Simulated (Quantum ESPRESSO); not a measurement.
# O K ELNES/XANES of ThSO (P4/nmm) from DFT, part 3 of 4

What does one-electron theory with a core hole give for the O K edge of ThSO (P4/nmm)?

Quantum ESPRESSO 7.5; X-ray absorption near-edge structure, plane-wave PAW PBEsol, one-electron final states by a Lanczos continued fraction.

So far. Step 2 (Ground state of the crystal): The mesh shows a gap of 0.86 eV, so the hole is first treated in a charged cell, without the excited electron. Step 3 (Spectrum without a core hole, O atom 5): Main maxima below 24 eV (height): 3.2 eV (1.46), 5.9 eV (2.19), 6.8 eV (2.16), 8.9 eV (1.20), 12.1 eV (1.04) and 19.7 eV (0.99). A K edge sees empty p states; the first features are O p mixed into the empty 5f states of Th, followed by its 6d bands.

**8. Spectrum with FCH, O atom 5**

The Lanczos recursion gives the spectrum without computing empty bands; each polarisation needs a run of its own on the full k mesh. xe0 is set between filled and empty states, and states below it are cut. The file of filecore holds the core orbital, taken from the hole-free data set.

xspectra.in

```
&input_xspectra
   calculation='xanes_dipole', edge='K'
   prefix='x', outdir='tmp', xiabs=3, xe0=12.7998
   xonly_plot=.false., x_save_file='xanes.sav'
   xniter=3000, xcheck_conv=20, xerror=0.005
   xcoordcrys=.false., xepsilon(1)=1, xepsilon(2)=0, xepsilon(3)=0
/
&plot
   xnepoint=413, xemin=-10, xemax=45, terminator=.true., cut_occ_states=.true.
   xgamma=0.4
/
&pseudos
   filecore='../O.wfc'
/
&cut_occ
   cut_desmooth=0.1, cut_stepl=0.05, cut_stepu=0.05, cut_ierror=1e-5
/
4 4 4 0 0 0
```

xspectra_1.in, as its differences from xspectra.in of step 8:

```diff
@@ -5,3 +5,3 @@
    xniter=3000, xcheck_conv=20, xerror=0.005
-   xcoordcrys=.false., xepsilon(1)=1, xepsilon(2)=0, xepsilon(3)=0
+   xcoordcrys=.false., xepsilon(1)=0, xepsilon(2)=0, xepsilon(3)=1
 /
```

Started as:

```bash
$ OMP_NUM_THREADS=1 mpirun --oversubscribe --bind-to none -np 8 xspectra.x -nk 8 -in xspectra.in > xspectra.out
```

The program printed:

```text
     [... banner and references ...]
Reading input_file

     calculation: xanes_dipole

     xepsilon  [cartesian coordinates]:   1.000000   0.000000   0.000000

     xonly_plot: FALSE
        => complete calculation: Lanczos + spectrum plot

     filecore (core-wavefunction file): ../O.wfc

     main plot parameters:
        cut_occ_states: TRUE
        gamma_mode:  constant
        -> using xgamma [eV]:  0.40
        xemin [eV]: -10.00
        xemax [eV]:  45.00
        xnepoint:  413
        xe0 [eV]:  12.799800 (energy zero read in input file)

     WARNING: variable ef_r is obsolete

                      Reading SCF save directory: x.save

     tmp/x.save/

     Exchange-correlation= PBESOL
                           (   1   4  10   8   0   0   0)

     G-vector sticks info

                           Getting the Fermi energy

     From SCF save directory:
        ehomo [eV]:   12.3112 (highest occupied level)
        elumo [eV]:   13.2883 (lowest occupied level)
        ef    [eV]:   12.3112

     -> ef (in eV) will be written in x_save_file

                           Energy zero of the spectrum

     -> ef will NOT be used as energy zero of the spectrum
       (because xe0 read in input file)

     G-vector sticks info

     bravais-lattice index     =            0
     lattice parameter (alat)  =      10.5910  a.u.
     unit-cell volume          =    1429.9507 (a.u.)^3
     number of atoms/cell      =           12
     number of atomic types    =            4
     number of electrons       =        96.00
     number of Kohn-Sham states=           52
     kinetic-energy cutoff     =      88.0000  Ry
     charge density cutoff     =     490.0000  Ry
     Exchange-correlation= PBESOL
                           (   1   4  10   8   0   0   0)

     celldm(1)=  10.591024  celldm(2)=   0.000000  celldm(3)=   0.000000
     celldm(4)=   0.000000  celldm(5)=   0.000000  celldm(6)=   0.000000

     crystal axes: (cart. coord. in units of alat)
               a(1) = (  -0.707107   0.707107   0.000000 )
               a(2) = (  -0.707107  -0.707107   0.000000 )
               a(3) = (   0.707107   0.000000   1.203670 )

     reciprocal axes: (cart. coord. in units 2 pi/alat)
               b(1) = ( -0.707107  0.707107  0.415396 )
               b(2) = ( -0.707107 -0.707107  0.415396 )
               b(3) = (  0.000000  0.000000  0.830793 )

     PseudoPot. #1 for Th:     Pseudo is Projector augmented-wave + core cor, Zval = 12.0

     ../pp/S.pbesol-nl-kjpaw.UPF
     Pseudo is Projector augmented-wave + core cor, Zval =  6.0
     Shape of augmentation charge: PSQ
     Using radial grid of 1151 points,  4 beta functions with:
                l(1) =   0
                l(2) =   0
                l(3) =   1
                l(4) =   1
     Q(r) pseudized with 0 coefficients

     ../pp/O.pbesol-n-kjpaw-1sch.UPF
     Pseudo is Projector augmented-wave + core cor, Zval =  7.0
     Shape of augmentation charge: PSQ
     Using radial grid of 1095 points,  4 beta functions with:
                l(1) =   0
[...]
Q(r) pseudized with 0 coefficients

     ../pp/O.pbesol-n-kjpaw.UPF
     Pseudo is Projector augmented-wave + core cor, Zval =  6.0
     Shape of augmentation charge: PSQ
     Using radial grid of 1095 points,  4 beta functions with:
[...]
l(2) =   0
                l(3) =   1
                l(4) =   1
     Q(r) pseudized with 0 coefficients

     atomic species   valence    mass     pseudopotential
     Th               12.00     1.00000     Th( 1.00)
     S                 6.00     1.00000     S ( 1.00)
     O0                7.00     1.00000     O ( 1.00)
     O                 6.00     1.00000     O ( 1.00)

      8 Sym. Ops. (no inversion) found

   Cartesian axes

     site n.     atom                  positions (alat units)
         1        Th     tau(   1) = (   0.3535534   0.0000000   0.9629356  )
         2        Th     tau(   2) = (  -0.3535534   0.0000000   0.9629356  )
[...]
k(    3) = (   0.0000000   0.0000000   0.4153964), wk =   0.0312500
        k(    4) = (   0.0000000   0.0000000   0.6230946), wk =   0.0312500
        k(    5) = (  -0.1767767  -0.1767767   0.1038491), wk =   0.0312500
[...]
k(   62) = (  -1.0606602   0.0000000   0.8307928), wk =   0.0312500
        k(   63) = (  -1.0606602   0.0000000   1.0384910), wk =   0.0312500
        k(   64) = (  -1.0606602   0.0000000   1.2461892), wk =   0.0312500

     Dense  grid:   261809 G-vectors     FFT dimensions: (  80,  80, 108)

     Smooth grid:   159481 G-vectors     FFT dimensions: (  64,  64,  90)

     The potential is recalculated from file :
     tmp/x.save/charge-density

     Starting wfcs are  100 atomic wfcs
     Checking if some PAW data can be deallocated...

               Reading core wavefunction file for the absorbing atom

     ../O.wfc successfully read

                              Attributing the PAW radii
                     for the absorbing atom [units: Bohr radius]

        PAW proj 1: r_paw(l= 0)= 1.95  (1.5*r_cut)
        PAW proj 2: r_paw(l= 0)= 1.95  (1.5*r_cut)
        PAW proj 3: r_paw(l= 1)= 2.03  (1.5*r_cut)
        PAW proj 4: r_paw(l= 1)= 2.03  (1.5*r_cut)

        NB: The calculation will not necessary use all these r_paw values.
            - For a edge in the electric-dipole approximation,
              only the r_paw(l=1) values are used.
            - For a K edge in the electric-quadrupole approximation,
              only the r_paw(l=2) values are used.

            - For a L2 or L3 edge in the electric-quadrupole approximation,

              all projectors (s, p and d) are used.

                          Starting XANES calculation
                     in the electric dipole approximation

     Method of calculation based on the Lanczos recursion algorithm
        - STEP 1: Construction of a kpoint-dependent Lanczos basis,
          in which the Hamiltonian is tridiagonal (each 'iter'
          corresponds to the calculation of one more Lanczos vector)
        - STEP 2: Calculation of the cross-section as a continued fraction
          averaged over the k-points.

     ... Begin STEP 1 ...

        Radial transition matrix element(s) used in the calculation of the
        initial vector of the Lanczos basis (|tilde{phi}_abs> normalized)
        | For PAW proj. (l=1) #1: radial matrix element =   0.159558625
        | For PAW proj. (l=1) #2: radial matrix element =   0.204266769

NB: the     8 k-point are not all listed below because npool=  8
        |-------------------------------------------------------------
        ! k-point #     1:  ( 0.0000,  0.0000,  0.0000),  0.0312,   1
        |-------------------------------------------------------------
 okvan= T
        |   Norm of the initial Lanczos vector: 0.11070972E+00
        |   Estimated error at iter     20:   1.00553725
        |   Estimated error at iter     40:   0.68550288
        |   Estimated error at iter     60:   0.17150297
        |   Estimated error at iter     80:   0.13834647
        |   Estimated error at iter    100:   0.07985536
[...]
!   => CONVERGED at iter    360 with error=  0.00312983
        |-------------------------------------------------------------
        ! k-point #     2:  ( 0.0000,  0.0000,  0.2077),  0.0312,   1
        |-------------------------------------------------------------
 okvan= T
        |   Norm of the initial Lanczos vector: 0.11070970E+00
[...]
!   => CONVERGED at iter    460 with error=  0.00284616
        |-------------------------------------------------------------
     [... 5 further k-points ...]
        ! k-point #     8:  (-0.1768, -0.1768,  0.7269),  0.0312,   1
        |-------------------------------------------------------------
 okvan= T
        |   Norm of the initial Lanczos vector: 0.11070971E+00
[...]
|   Estimated error at iter    480:   0.00950073
        |   Estimated error at iter    500:   0.00752808
        |   Estimated error at iter    520:   0.00897684
        !   => CONVERGED at iter    540 with error=  0.00432210

     Results of STEP 1 successfully written in x_save_file
     x_save_file name:
     ->  xanes.sav
     x_save_file version:  2

     ... End STEP 1 ...

     ... Begin STEP 2 ...

     The spectrum is calculated using the following parameters:
        xe0 [eV]:   12.7998
        the occupied states are elimintate from the spectrum
        xemin [eV]: -10.00
        xemax [eV]:  45.00
        xnepoint:  413
        constant broadening parameter [eV]:    0.400
        Core level energy [eV]:  -543.1
         (from electron binding energy of neutral atoms in X-ray data booklet)

     Cross-section successfully written in xanes.dat

     ... End STEP 2 ...

                                END JOB XSpectra
```

It took 3.1 min on 8 MPI ranks of Arm Neoverse V2, shared host; peak memory 0.44 GiB.

The O K spectrum, O atom 5, full core hole (charged cell) (energy from the lowest empty level; intensity scaled to a mean of 1 over the first 20 eV; the points at xe0, where the cut of filled states can leave a spike, are interpolated; polarised curves are means over the symmetry-equivalent atoms):

| E (eV) | isotropic | ε ⊥ c | ε ∥ c |
| --- | --- | --- | --- |
| -2.0 | 0.05 | 0.05 | 0.05 |
| -1.4 | 0.06 | 0.06 | 0.07 |
| -0.8 | 0.08 | 0.08 | 0.09 |
| -0.2 | 0.12 | 0.11 | 0.13 |
| 0.4 | 0.19 | 0.18 | 0.22 |
| 1.0 | 0.41 | 0.38 | 0.48 |
| 1.6 | 1.00 | 0.98 | 1.04 |
| 2.2 | 1.55 | 1.34 | 1.98 |
| 2.8 | 1.66 | 1.48 | 2.03 |
| 3.4 | 1.10 | 1.09 | 1.11 |
| 4.0 | 1.40 | 1.53 | 1.12 |
| 4.6 | 1.99 | 2.13 | 1.72 |
| 5.2 | 2.11 | 1.97 | 2.38 |
| 5.8 | 2.07 | 2.01 | 2.19 |
| 6.4 | 1.80 | 1.84 | 1.72 |
| 7.0 | 1.14 | 1.15 | 1.12 |
| 7.6 | 0.71 | 0.80 | 0.54 |
| 8.2 | 0.78 | 0.89 | 0.54 |
| 8.8 | 1.00 | 1.09 | 0.84 |
| 9.4 | 0.95 | 0.96 | 0.93 |
| 10.0 | 0.73 | 0.78 | 0.64 |
| 10.6 | 0.77 | 0.89 | 0.55 |
| 11.2 | 0.86 | 1.00 | 0.59 |
| 11.8 | 0.91 | 0.97 | 0.79 |
| 12.4 | 0.76 | 0.79 | 0.71 |
| 13.0 | 0.67 | 0.67 | 0.66 |
| 13.6 | 0.76 | 0.74 | 0.80 |
| 14.2 | 0.74 | 0.75 | 0.71 |
| 14.8 | 0.76 | 0.75 | 0.77 |
| 15.4 | 0.80 | 0.84 | 0.73 |
| 16.0 | 0.90 | 0.93 | 0.83 |
| 16.6 | 0.71 | 0.65 | 0.84 |
| 17.2 | 0.63 | 0.57 | 0.77 |
| 17.8 | 0.67 | 0.59 | 0.84 |
| 18.4 | 0.92 | 0.91 | 0.94 |
| 19.0 | 0.97 | 0.93 | 1.03 |
| 19.6 | 0.82 | 0.79 | 0.88 |
| 20.2 | 0.59 | 0.58 | 0.62 |
| 20.8 | 0.50 | 0.46 | 0.60 |
| 21.4 | 0.52 | 0.43 | 0.72 |
| 22.0 | 0.53 | 0.43 | 0.71 |
| 22.6 | 0.52 | 0.45 | 0.66 |
| 23.2 | 0.50 | 0.47 | 0.57 |
| 23.8 | 0.52 | 0.49 | 0.59 |
| 24.4 | 0.49 | 0.45 | 0.59 |
| 25.0 | 0.52 | 0.53 | 0.50 |
| 25.6 | 0.50 | 0.51 | 0.46 |
| 26.2 | 0.55 | 0.53 | 0.58 |
| 26.8 | 0.61 | 0.55 | 0.74 |
| 27.4 | 0.67 | 0.57 | 0.87 |
| 28.0 | 0.59 | 0.54 | 0.67 |
| 28.6 | 0.59 | 0.58 | 0.60 |
| 29.2 | 0.67 | 0.67 | 0.67 |
| 29.8 | 0.80 | 0.80 | 0.80 |
| 30.4 | 0.83 | 0.89 | 0.72 |
| 31.0 | 0.94 | 1.06 | 0.70 |
| 31.6 | 1.11 | 1.28 | 0.79 |

Main maxima below 24 eV (height): 2.6 eV (1.71), 5.1 eV (2.13), 5.9 eV (2.09), 9.0 eV (1.03), 15.8 eV (0.91) and 18.7 eV (0.98). 

The hole costs E(hole) − E(ground) = 523.02 eV, and the lowest empty level of the hole cell lies at 13.29 eV, which puts the zero at 536.31 eV. One term is added: -8.91 eV, since the hole is spin-paired here and a spin-polarised one costs that much less in the free atom (computed apart). The photon energy is then 527.40 eV. The functional and the charged cell's background leave an error in such absolute values: in the free atom PBEsol prices this hole 2.1 eV below PBE (computed apart), and PBE is itself good to a few eV.

**9. Another broadening**

The final state's lifetime shortens with energy, so measured features broaden above the edge; the saved Lanczos coefficients are redrawn with a width that grows.

xspectra_plot.in

```
&input_xspectra
   calculation='xanes_dipole', edge='K'
   prefix='x', outdir='tmp', xiabs=3, xe0=12.7998
   xonly_plot=.true., x_save_file='xanes.sav'
   xniter=3000, xcheck_conv=20, xerror=0.005
   xcoordcrys=.false., xepsilon(1)=1, xepsilon(2)=0, xepsilon(3)=0
/
&plot
   xnepoint=413, xemin=-10, xemax=45, terminator=.true., cut_occ_states=.true.
   gamma_mode='variable', gamma_energy(1)=4, gamma_energy(2)=25, gamma_value(1)=0.3, gamma_value(2)=2.5
/
&pseudos
   filecore='../O.wfc'
/
&cut_occ
   cut_desmooth=0.1, cut_stepl=0.05, cut_stepu=0.05, cut_ierror=1e-5
/
4 4 4 0 0 0
```

Started as:

```bash
$ OMP_NUM_THREADS=1 xspectra.x -in xspectra_plot.in > xspectra_plot.out
```

The program printed:

```text
     [... banner and references ...]
Reading input_file
     -------------------------------------------------------------------------

     calculation: xanes_dipole

     xonly_plot: TRUE
        => only the spectrum plot

     main plot parameters:
        cut_occ_states: TRUE
        gamma_mode:  variable
        -> first, constant up to point ( 4.00, 0.30) [eV]
        -> then, linear up to point (25.00, 2.50) [eV]
        -> finally, constant up to xemax
        xemin [eV]: -10.00
        xemax [eV]:  45.00
        xnepoint:  413
[...]
xemin [eV]: -10.00
        xemax [eV]:  45.00
        xnepoint:  413
        energy-dependent broadening parameter:
         -> first, constant up to point ( 4.00, 0.30) [eV]
         -> then, linear up to point (25.00, 2.50) [eV]
         -> finally, constant up to xemax
        Core level energy [eV]:  -543.1
         (from electron binding energy of neutral atoms in X-ray data booklet)

     Cross-section successfully written in xanes.dat

     -------------------------------------------------------------------------
                                END JOB XSpectra
     -------------------------------------------------------------------------
[key lines of the parts left out:]
Fermi level [eV]:  12.3112
```

The job ended after 2.6 s (1 MPI rank; peak memory 0.05 GiB).

With a Lorentzian half width 0.3 eV up to 4 eV, rising linearly to 2.5 eV at 25 eV (counted from xe0, 0.5 eV below the zero used here), the maxima are 2.7 eV (1.89), 5.0 eV (2.11) and 8.9 eV (0.94).

(Part 3 of 4 ends here.)

[Banner, clock and machine lines of the logs are left out without a mark of their own.]

[Logs are printed without paths, hosts, clocks, repeated set-up lines and the standing remarks that a program may print on its own settings, such as how far it seeks lower states.]

[Hosts, paths, dates, database ids (printed as entryN), source tags and the programs' standing remarks are cut or masked in the printed files.]

[Lists of maxima count a maximum above −3 eV only where it reaches 4 % of the highest in the window and stands out from its surroundings by 2 % of it (1.5 % where it reaches 55 %); shoulders and weaker maxima are passed over, and of the rest the first, up to two pre-edge ones and the few strongest are named.]
